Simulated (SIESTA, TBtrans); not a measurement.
# 9 atomic layers of ZnSe(001), Se-terminated, between Pd(100) leads (relaxed at zero bias, lead layers held): electron transport, part 2 of 3

Which level of theory is enough for the transmission of 9 atomic layers of ZnSe(001), Se-terminated, between Pd(100) leads (relaxed at zero bias, lead layers held)? The current runs along the third cell vector; the first and last atoms are layers of the leads.

SIESTA 5.4.2 and TBtrans 5.4.2; PBE, numerical atomic orbitals (DZP), PseudoDojo norm-conserving files converted to PSML; other levels are named step by step (the session's first sound run).

So far. Step 2 (Relaxation with the leads held): The path lists 5 of the run's 6 geometries; the energy of the last one is missing from the table. From the first geometry to the last the energy changes by -0.145 eV. Step 3 (The electrode): SIESTA lists orbital radii in bohr. The longest on the lead's atoms, 7.50 bohr, is 3.97 Å, so two such orbitals overlap up to 7.94 Å; the nearest atoms of layers two apart are 10.05 Å apart.

In doubt: a PseudoDojo file used here is known to give poor structures and forces, which bears on pressures, cells, forces and phonons.

### 4. The junction at zero bias, case PBE, DZP, periodic

This step: PBE, numerical atomic orbitals (DZP), PseudoDojo norm-conserving files converted to PSML; periodic run of the junction (SIESTA 5.4.2).

System of this step: 9 atomic layers of ZnSe(001), Se-terminated, between Pd(100) leads as built, then relaxed. The cell holds 35 atoms: 26 Pd, 5 Se and 4 Zn. Its edges and angles: a = 3.940 Å, b = 3.940 Å, c = 39.027 Å, α = 90.0°, β = 90.0°, γ = 90.0°. Regions: left electrode layer, 8 atoms (8 Pd); scattering region, 19 atoms (10 Pd, 5 Se and 4 Zn); right electrode layer, 8 atoms (8 Pd). The structure's axis is c.

The junction runs as a periodic cell, and its Hamiltonian is saved for the transmission.

DEV.fdf reads:

```
SystemLabel DEV
NumberOfAtoms 35
NumberOfSpecies 3
%block ChemicalSpeciesLabel
  1 46 Pd
  2 34 Se
  3 30 Zn
%endblock ChemicalSpeciesLabel
LatticeConstant 1.0 Ang
%block LatticeVectors
  3.940000 0.000000 0.000000
  0.000000 3.940000 0.000000
  0.000000 0.000000 39.026839
%endblock LatticeVectors
AtomicCoordinatesFormat Ang
%block AtomicCoordinatesAndAtomicSpecies
  0.000000 0.000000 0.985000 1
  1.970000 1.970000 0.985000 1
  1.970000 0.000000 2.955000 1
  0.000000 1.970000 2.955000 1
  0.000000 0.000000 4.925000 1
  1.970000 1.970000 4.925000 1
  1.970000 0.000000 6.895000 1
  0.000000 1.970000 6.895000 1
  -0.000000 0.000000 8.881677 1
  1.970000 1.970000 8.825675 1
  1.970000 0.000000 10.748637 1
  0.000000 1.970000 10.914949 1
  0.000000 0.000000 12.604052 2
  1.970000 0.000000 14.122324 3
  1.970000 1.970000 15.592940 2
  -0.000000 1.970000 17.063515 3
  -0.000000 -0.000000 18.529584 2
  1.970000 0.000000 19.994962 3
  1.970000 1.970000 21.465555 2
  0.000000 1.970000 22.934705 3
  0.000000 -0.000000 24.452451 2
  1.970000 -0.000000 26.141126 1
  0.000000 1.970000 26.308593 1
  -0.000000 0.000000 28.175275 1
  1.970000 1.970000 28.233328 1
  1.970000 -0.000000 30.168879 1
  -0.000000 1.970000 30.162379 1
  0.000000 0.000000 32.131839 1
  1.970000 1.970000 32.131839 1
  1.970000 0.000000 34.101839 1
  0.000000 1.970000 34.101839 1
  0.000000 0.000000 36.071839 1
  1.970000 1.970000 36.071839 1
  1.970000 0.000000 38.041839 1
  0.000000 1.970000 38.041839 1
%endblock AtomicCoordinatesAndAtomicSpecies
XC.Functional GGA
XC.Authors PBE
PAO.BasisSize DZP
PAO.EnergyShift 0.01 Ry
PAO.SplitNorm 0.15
Mesh.Cutoff 300 Ry
ElectronicTemperature 300 K
Spin non-polarized
MaxSCFIterations 200
SCF.MustConverge true
SCF.DM.Tolerance 0.0001
SCF.H.Tolerance 0.001 eV
SCF.Mixer.Method Pulay
SCF.Mixer.Weight 0.05
SCF.Mixer.History 10
WriteMullikenPop 1
%block kgrid.MonkhorstPack
  8 0 0 0.0
  0 8 0 0.0
  0 0 2 0.0
%endblock kgrid.MonkhorstPack
%block TS.Elecs
  Left
  Right
%endblock TS.Elecs
%block TS.Elec.Left
  HS ELEC.TSHS
  DM-init bulk
  chemical-potential Left
  semi-inf-direction -A3
  electrode-position 1
  bulk true
  Eta 0.0001 eV
  Out-of-core false
  tbt.Out-of-core false
%endblock TS.Elec.Left
%block TS.Elec.Right
  HS ELEC.TSHS
  DM-init bulk
  chemical-potential Right
  semi-inf-direction +A3
  electrode-position end -1
  bulk true
  Eta 0.0001 eV
  Out-of-core false
  tbt.Out-of-core false
%endblock TS.Elec.Right
%block TS.ChemPots
  Left
  Right
%endblock TS.ChemPots
%block TS.ChemPot.Left
  mu V/2
  contour.eq
    begin
      C-Left
      T-Left
    end
%endblock TS.ChemPot.Left
%block TS.Contour.C-Left
  part circle
  from -150.0 eV + V/2 to -10 kT + V/2
  points 40
  method g-legendre
%endblock TS.Contour.C-Left
%block TS.Contour.T-Left
  part tail
  from prev to inf
  points 10
  method g-fermi
%endblock TS.Contour.T-Left
%block TS.ChemPot.Right
  mu -V/2
  contour.eq
    begin
      C-Right
      T-Right
    end
%endblock TS.ChemPot.Right
%block TS.Contour.C-Right
  part circle
  from -150.0 eV - V/2 to -10 kT - V/2
  points 40
  method g-legendre
%endblock TS.Contour.C-Right
%block TS.Contour.T-Right
  part tail
  from prev to inf
  points 10
  method g-fermi
%endblock TS.Contour.T-Right
TS.Elecs.Neglect.Principal true
TS.Contours.Eq.Pole 2.5 eV
%block TS.Contours.nEq
  neq
%endblock TS.Contours.nEq
%block TS.Contour.nEq.neq
  part line
  from -|V|/2 - 5 kT to |V|/2 + 5 kT
  delta 0.02 eV
  method mid-rule
%endblock TS.Contour.nEq.neq
Diag.ParallelOverK true
SaveElectrostaticPotential true
DM.UseSaveDM true
SolutionMethod diagon
TS.HS.Save true
```

Launch:

```console
$ OMP_NUM_THREADS=1 mpirun -n 4 siesta DEV.fdf > periodic.scf0.out
```

What it wrote:

```text
[set-up: chosen lines alone; mixer, timer, moment and ruler lines and repeats of a warning are left out throughout]
                           *  WELCOME TO SIESTA  *
reinit: Reading from file DEV.fdf
reinit: System Label: DEV
Semicore shell(s) with  8 electrons included in the valence for Pd
Semicore shell(s) with 10 electrons included in the valence for Se
Semicore shell(s) with  8 electrons included in the valence for Zn
# WARNING: This information might be incomplete!
siesta: System type = bulk
initatomlists: Number of atoms, orbitals, and projectors:     35   660   630
redata: Spin configuration                          = none
redata: Mesh Cutoff                                 =   300.0000 Ry
redata: Max. number of SCF Iter                     =      200
Total number of electrons:   628.000000
siesta: k-grid: Number of k-points = 77
Attempting to read DM from file... Failed...
InitMesh: MESH = 48 x 48 x 432 = 995328
InitMesh: Mesh cutoff (required, used) =   300.000   338.644 Ry
[...]
iscf     Eharris(eV)        E_KS(eV)     FreeEng(eV)     dDmax    Ef(eV) dHmax(eV)
   scf:    1   -59105.307696  -109800.780131  -109800.863344  1.740635 -1.418585**********
   scf:    2  2407211.185304   628062.276712   628062.264768274.633804  7.167869**********
   scf:    3  -255441.444249  -113355.288377  -113355.361817268.273026 -0.840930**********
   scf:    4  -101641.972759  -117331.970293  -117332.046087  1.525591 -1.897601**********
   scf:    5  -139579.984167  -133986.117942  -133986.207947  2.695728 -2.931947205.735229
   scf:    6  -128279.226092  -133412.538598  -133412.607504  1.970770 -3.478565289.978141
   scf:    7  -133427.900697  -133867.592961  -133867.671092  0.288680 -3.500540236.040372
   scf:    8  -130582.966812  -134202.039889  -134202.140310  0.650344 -3.226572233.690687
   scf:    9  -134887.388786  -134715.843534  -134715.966134  0.199245 -3.458901140.709804
   scf:   10  -132083.474600  -134334.845837  -134334.934951  0.453823 -3.747346192.798882
   scf:   11  -135055.368269  -134746.280453  -134746.386313  0.106029 -3.962272133.208468
   scf:   12  -133794.660069  -134811.164540  -134811.285604  0.224105 -4.000368123.486840
   scf:   13  -135103.630569  -135041.815190  -135041.947470  0.101400 -4.149767 34.888968
   scf:   14  -135058.255799  -135054.893193  -135055.027849  0.039159 -4.295498 21.427084
   scf:   15  -135040.197335  -135050.113372  -135050.247090  0.037473 -4.351207 31.401358
   scf:   16  -135000.055448  -135053.989531  -135054.127555  0.075534 -4.267620 24.299342
   scf:   17  -135053.752366  -135056.424431  -135056.564372  0.053321 -4.318149 27.914784
   scf:   18  -135055.019481  -135065.598812  -135065.738057  0.059487 -4.294920  9.855745
   scf:   19  -135054.526584  -135065.021064  -135065.161772  0.038624 -4.338971 13.481495
   scf:   20  -135063.511715  -135067.614472  -135067.754695  0.026873 -4.334857  6.308991
   scf:   21  -135065.899764  -135067.850851  -135067.992200  0.016287 -4.351511  5.320721
   scf:   22  -135068.071632  -135068.291046  -135068.432407  0.008256 -4.351295  1.121551
   scf:   23  -135068.306603  -135068.312910  -135068.454568  0.003046 -4.352493  0.430773
   scf:   24  -135068.314732  -135068.315106  -135068.456743  0.001544 -4.350826  0.158520
   scf:   25  -135068.315112  -135068.315195  -135068.456886  0.000560 -4.352139  0.187225
   scf:   26  -135068.314082  -135068.315077  -135068.457169  0.002754 -4.357374  0.207521
   scf:   27  -135068.315839  -135068.315856  -135068.458409  0.002768 -4.364230  0.067014
   scf:   28  -135068.315580  -135068.315751  -135068.458553  0.001488 -4.368218  0.050831
   scf:   29  -135068.315718  -135068.315757  -135068.458617  0.000322 -4.369255  0.039476
   scf:   30  -135068.315554  -135068.315675  -135068.458612  0.000429 -4.370625  0.048869
   scf:   31  -135068.315666  -135068.315686  -135068.458649  0.000192 -4.371273  0.021492
   scf:   32  -135068.315651  -135068.315676  -135068.458663  0.000313 -4.371831  0.022131
   scf:   33  -135068.315702  -135068.315691  -135068.458679  0.000139 -4.372026  0.012703
   scf:   34  -135068.315703  -135068.315698  -135068.458686  0.000101 -4.372196  0.006099
   scf:   35  -135068.315693  -135068.315697  -135068.458689  0.000062 -4.372482  0.003371
   scf:   36  -135068.315718  -135068.315708  -135068.458691  0.000061 -4.372469  0.003896
   scf:   37  -135068.315698  -135068.315703  -135068.458692  0.000058 -4.372700  0.004237
   scf:   38  -135068.315711  -135068.315707  -135068.458692  0.000033 -4.372702  0.002978
   scf:   39  -135068.315705  -135068.315706  -135068.458692  0.000025 -4.372781  0.001781
   scf:   40  -135068.315705  -135068.315705  -135068.458693  0.000008 -4.372816  0.002190
   scf:   41  -135068.315706  -135068.315706  -135068.458693  0.000007 -4.372796  0.000898
SCF Convergence by DM+H criterion
max |DM_out - DM_in|         :     0.0000070705
max |H_out - H_in|      (eV) :     0.0008977436
SCF cycle converged after 41 iterations
[...]
siesta: E_KS(eV) =          -135068.3157
[...]
Max    0.089617    constrained
[...]
siesta: Final energy (eV):
siesta:  Band Struct. =  -21423.956594
siesta:       Kinetic =   52910.728614
siesta:       Hartree =   91093.020478
siesta:         Edftu =       0.000000
siesta:       Eso     =       0.000000
siesta:    Ext. field =       0.000000
siesta:         Exch. =  -19561.382954
siesta:         Corr. =   -1145.658619
siesta:     Bulk bias =       0.000000
siesta:   Exch.-corr. =  -20707.041574
siesta:  Ion-electron = -239071.099950
siesta:       Ion-ion =  -19293.923274
siesta:       Ekinion =       0.000000
siesta: D3 dispersion =       0.000000
siesta:         Total = -135068.315706
siesta:         Fermi =      -4.372796
[...]
WARNING: BASIS_ENTHALPY and BASIS_HARRIS_ENTHALPY files are deprecated. They will be removed in future releases.
[...]
Job completed
Job completed
```

Elapsed: 14 min, on 4 MPI ranks of Arm Neoverse V2, shared host; peak memory 1.6 GiB.

Numbers from this step:

```yaml
free_energy: -135068.4587 eV
fermi_energy: -4.373 eV
orbitals: 660
lead_step: -0.004491 eV
```

This run is periodic; the leads' self-energies come in only at the next step. Counted from each run's Fermi level, the end layer's on-site energies lie 0.0045 eV from those of the bulk electrode, a small step on average.

### 5. Transmission at zero bias, case PBE, DZP, periodic

This step: PBE, numerical atomic orbitals (DZP), PseudoDojo norm-conserving files converted to PSML; Hamiltonian of the periodic cell between leads' self-energies (TBtrans 5.4.2).

T(E) comes from the Green function of the saved Hamiltonian with both leads attached, energy by energy.

TBT.fdf reads:

```
TS.Voltage 0 eV
TBT.HS DEV.TSHS
%block TBT.k
  14 0 0 0.0
  0 14 0 0.0
  0 0 1 0.0
%endblock TBT.k
%block TBT.Contour.line
  from -1.02 eV to 1.02 eV
  delta 0.04 eV
  method mid-rule
%endblock TBT.Contour.line
TBT.T.Bulk true
TBT.DOS.Gf true
TBT.T.Eig 0
TBT.Elecs.Eta 0.0001 eV
%include DEV.fdf
```

Launch:

```console
$ OMP_NUM_THREADS=1 mpirun -n 4 tbtrans TBT.fdf > periodic.tbt0.out
```

What it wrote:

```text
[set-up: chosen lines alone; mixer, timer, moment and ruler lines and repeats of a warning are left out throughout]
                           *  WELCOME TO TBtrans  *
reinit: Reading from file TBT.fdf
reinit: System Label: DEV
tbt: Number of transport k-points = 100
tbt: Electronic temperature (reference)             =  300.0000 K
tbt: No applied bias
tbt:           >> Electrodes <<
tbt: >> Left
tbt:   Chemical shift                               =    0.000000 eV
tbt:   Electronic temperature                       =  300.000000 K
tbt:   Electrode self-energy imaginary Eta          =  0.1000E-03 eV
tbt: >> Right
tbt:   Chemical shift                               =    0.000000 eV
tbt:   Electronic temperature                       =  300.000000 K
tbt:   Electrode self-energy imaginary Eta          =  0.1000E-03 eV
ts:              >> TBtrans contour <<
 Left principal cell is perfect!
 Right principal cell is perfect!
Region (19): [A]-device
  [ 9 -- 27 ]
  [ 1 -- 8 ]
  [ 9 -- 14 ]
  [ 28 -- 35 ]
  [ 21 -- 27 ]
Region (4): [TRI] device region
tbt: [memory] sum of electrode and sparse: 14.033 MB
tbt: Estimated file size of DEV.TBT.nc: 12.909 MB
[...]
Currents (ensure entire Fermi function window):
Left -> Right, V [V] / I [A]:  0.00000     V /  0.00000     A
Left -> Right, V [V] / P [W]:  0.00000     V /  0.00000     W
```

Elapsed: 6.8 min, on 4 MPI ranks; peak memory 0.24 GiB.

This step gave:

| Item | Value |
| --- | --- |
| transmission at the Fermi level | 0.01528 |
| open channels of the lead | 3.163 |
| conductance | 0.01707 G₀ |
| conductance per area | 8.52e12 S/m² |

One spin. Table of transmission by energy, zero at the Fermi level:

energy (eV), transmission and a bar from the least value:
```
   -1.000     0.0093 ####
   -0.920     0.0091 ####
   -0.880     0.0094 ####
   -0.800     0.0084 ###
   -0.720     0.0097 ####
   -0.640     0.0097 ####
   -0.600     0.0096 ####
   -0.520     0.0100 ####
   -0.440     0.0106 #####
   -0.360     0.0131 #######
   -0.320     0.0135 ########
   -0.240     0.0163 ##########
   -0.160     0.0170 ###########
   -0.120     0.0370 ##############################
   -0.040     0.0169 ###########
    0.000     0.0153 #########
    0.040     0.0149 #########
    0.080     0.0293 #######################
    0.120     0.0127 #######
    0.160     0.0145 #########
    0.200     0.0237 #################
    0.240     0.0095 ####
    0.320     0.0065 #
    0.360     0.0053 
    0.440     0.0081 ###
    0.520     0.0065 #
    0.600     0.0075 ##
    0.640     0.0082 ###
    0.720     0.0099 ####
    0.800     0.0121 ######
    0.880     0.0151 #########
    0.920     0.0169 ###########
    1.000     0.0211 ###############
```

At the mean Fermi level; k in fractions of b1, b2. Transmission by k, the first 40 of 100 rows:

```
      k1       k2    weight         t
 -0.4286        0    0.0102   0.01106
 -0.3571        0    0.0102  0.008631
 -0.2857        0    0.0102  0.005802
 -0.2143        0    0.0102  0.001245
 -0.1429        0    0.0102    0.1308
-0.07143        0    0.0102    0.2315
       0        0  0.005102    0.1497
     0.5        0  0.005102   0.01098
 -0.4286  0.07143    0.0102  0.009513
 -0.3571  0.07143    0.0102   6.52e-4
 -0.2857  0.07143    0.0102   0.01186
 -0.2143  0.07143    0.0102  0.009664
 -0.1429  0.07143    0.0102   0.01773
-0.07143  0.07143    0.0102    0.1465
       0  0.07143    0.0102    0.2358
 0.07143  0.07143    0.0102    0.1465
  0.1429  0.07143    0.0102   0.01773
  0.2143  0.07143    0.0102  0.009664
  0.2857  0.07143    0.0102   0.01186
  0.3571  0.07143    0.0102   6.52e-4
  0.4286  0.07143    0.0102  0.009513
     0.5  0.07143    0.0102  0.009293
 -0.4286   0.1429    0.0102   0.00282
 -0.3571   0.1429    0.0102   9.36e-4
 -0.2857   0.1429    0.0102  0.003017
 -0.2143   0.1429    0.0102  0.002755
 -0.1429   0.1429    0.0102  0.002942
-0.07143   0.1429    0.0102   0.02164
       0   0.1429    0.0102     0.128
 0.07143   0.1429    0.0102   0.02164
  0.1429   0.1429    0.0102  0.002942
  0.2143   0.1429    0.0102  0.002755
  0.2857   0.1429    0.0102  0.003017
  0.3571   0.1429    0.0102   9.36e-4
  0.4286   0.1429    0.0102   0.00282
     0.5   0.1429    0.0102  0.001313
 -0.4286   0.2143    0.0102  0.002201
 -0.3571   0.2143    0.0102   2.19e-5
 -0.2857   0.2143    0.0102   0.00206
 -0.2143   0.2143    0.0102  0.004968
```

Mulliken DOS an atom, one spin over height of the atomic layer and energy from the Fermi level.

Values in states/eV, 22 rows by 14 columns, each cell a mean:
```
0.14 0.10 0.05 0.03 0.02 0.01 0.01 0.01 0.02 0.03 0.05 0.10 0.13 0.13
0.14 0.10 0.05 0.03 0.02 0.01 0.01 0.01 0.02 0.03 0.05 0.11 0.13 0.11
0.12 0.10 0.05 0.03 0.02 0.01 0.01 0.01 0.02 0.03 0.05 0.10 0.12 0.10
0.12 0.10 0.05 0.03 0.02 0.01 0.01 0.01 0.02 0.03 0.05 0.10 0.11 0.10
0.12 0.10 0.05 0.03 0.02 0.01 0.01 0.01 0.02 0.03 0.05 0.10 0.12 0.11
0.15 0.12 0.07 0.03 0.02 0.01 0.01 0.01 0.02 0.03 0.07 0.12 0.14 0.15
0.19 0.24 0.30 0.03 0.02 0.01 0.01 0.01 0.02 0.03 0.34 0.26 0.18 0.15
0.16 0.18 0.17 0.03 0.02 0.01 0.01 0.01 0.02 0.03 0.15 0.17 0.14 0.11
0.56 0.39 0.37 0.05 0.04 0.01 0.01 0.01 0.04 0.05 0.35 0.38 0.65 0.43
0.70 0.56 0.32 0.06 0.04 0.01 0.01 0.01 0.04 0.06 0.32 0.55 0.65 0.67
1.11 0.78 0.33 0.06 0.04 0.01 0.01 0.01 0.04 0.06 0.33 0.77 0.98 1.18
1.25 0.94 0.31 0.06 0.04 0.01 0.02 0.01 0.04 0.06 0.31 0.95 1.18 1.47
1.56 0.98 0.25 0.07 0.04 0.01 0.02 0.01 0.05 0.07 0.26 1.01 1.50 1.72
1.45 0.99 0.24 0.07 0.05 0.01 0.02 0.01 0.05 0.07 0.24 1.00 1.37 1.42
1.28 0.90 0.23 0.07 0.05 0.01 0.02 0.01 0.05 0.07 0.22 0.90 1.20 1.12
1.17 0.84 0.20 0.06 0.04 0.01 0.01 0.01 0.04 0.06 0.20 0.84 1.10 1.01
1.09 0.84 0.20 0.06 0.04 0.01 0.01 0.01 0.04 0.06 0.20 0.84 1.02 0.95
1.01 0.86 0.19 0.06 0.04 0.01 0.01 0.01 0.04 0.06 0.19 0.86 0.97 0.81
1.00 0.92 0.19 0.05 0.04 0.01 0.01 0.01 0.04 0.05 0.19 0.95 0.98 0.86
1.01 0.99 0.18 0.05 0.03 0.01 0.01 0.01 0.03 0.05 0.18 1.00 0.98 0.90
0.91 0.96 0.16 0.04 0.03 0.01 0.01 0.01 0.03 0.04 0.16 0.98 0.89 0.84
0.92 1.01 0.14 0.03 0.03 0.01 0.01 0.01 0.03 0.03 0.14 1.01 0.88 0.89
```
Columns: height of the atomic layer (Å) from 8.85 to 30.2 (not evenly spaced); rows upwards: energy from the Fermi level (eV) from -1 to 1.

One spin. Table of open channels of the lead by energy, zero at the Fermi level:

```
energy (eV)  open channels of the lead
     -1.000                       4.45
     -0.960                       4.53
     -0.880                       4.36
     -0.840                       4.28
     -0.800                       4.30
     -0.720                       4.36
     -0.680                       4.30
     -0.640                       4.51
     -0.560                       4.42
     -0.520                       4.45
     -0.440                       4.55
     -0.400                       4.77
     -0.360                       4.65
     -0.280                       4.79
     -0.240                       4.61
     -0.200                       4.65
     -0.120                       4.61
     -0.080                       4.26
     -0.040                       3.65
      0.000                       3.16
      0.040                       2.69
      0.080                       2.27
      0.120                       1.98
      0.200                       1.68
      0.240                       1.47
      0.280                       1.19
      0.360                       1.19
      0.400                       1.23
      0.440                       1.31
      0.520                       1.31
      0.560                       1.29
      0.640                       1.33
      0.680                       1.33
      0.720                       1.33
      0.800                       1.33
      0.840                       1.41
      0.880                       1.45
      0.960                       1.45
      1.000                       1.45
```

One spin; device region. Density of states, device against energy, zero at the Fermi level; read off at these points:

```
energy (eV)  density of states, device (states/eV)
     -1.000                                   9.95
     -0.920                                   9.76
     -0.800                                   11.5
     -0.720                                   9.63
     -0.680                                   10.7
     -0.600                                   9.62
     -0.520                                   9.56
     -0.440                                   10.3
     -0.320                                   11.4
     -0.240                                   12.7
     -0.160                                   15.0
     -0.040                                   12.5
      0.000                                   10.9
      0.040                                   11.7
      0.160                                   6.97
      0.200                                   9.51
      0.240                                   4.27
      0.320                                   1.79
      0.440                                   2.91
      0.520                                   1.59
      0.600                                   1.33
      0.720                                   1.24
      0.800                                   1.21
      0.920                                   1.41
      1.000                                   1.42
```

The conductance is 0.0171 G0. That is a thermal mean; T at the Fermi level itself gives 0.0153 G0, and T(E) is not smooth near it. By hand: With G0 = 2e²/h = 77.48 µS, G = 0.0171 × 77.48 µS = 1.32 µS, a resistance of 756 kΩ a cell. Per area that is a resistance of 0.117 Ω µm². The largest transmission lies at k = (0.00, 0.07), 0.24.

(Part 2 of 3 ends here.)

[Logs are printed without paths, hosts, clocks, repeated set-up lines and the standing remarks that a program may print on its own settings, such as how far it seeks lower states.]

[Hosts, paths, dates, database ids (printed as entryN), source tags and the programs' standing remarks are cut or masked in the printed files.]

[The hand estimate by Mott's formula is printed only where it lies within 25 % of the full integral.]
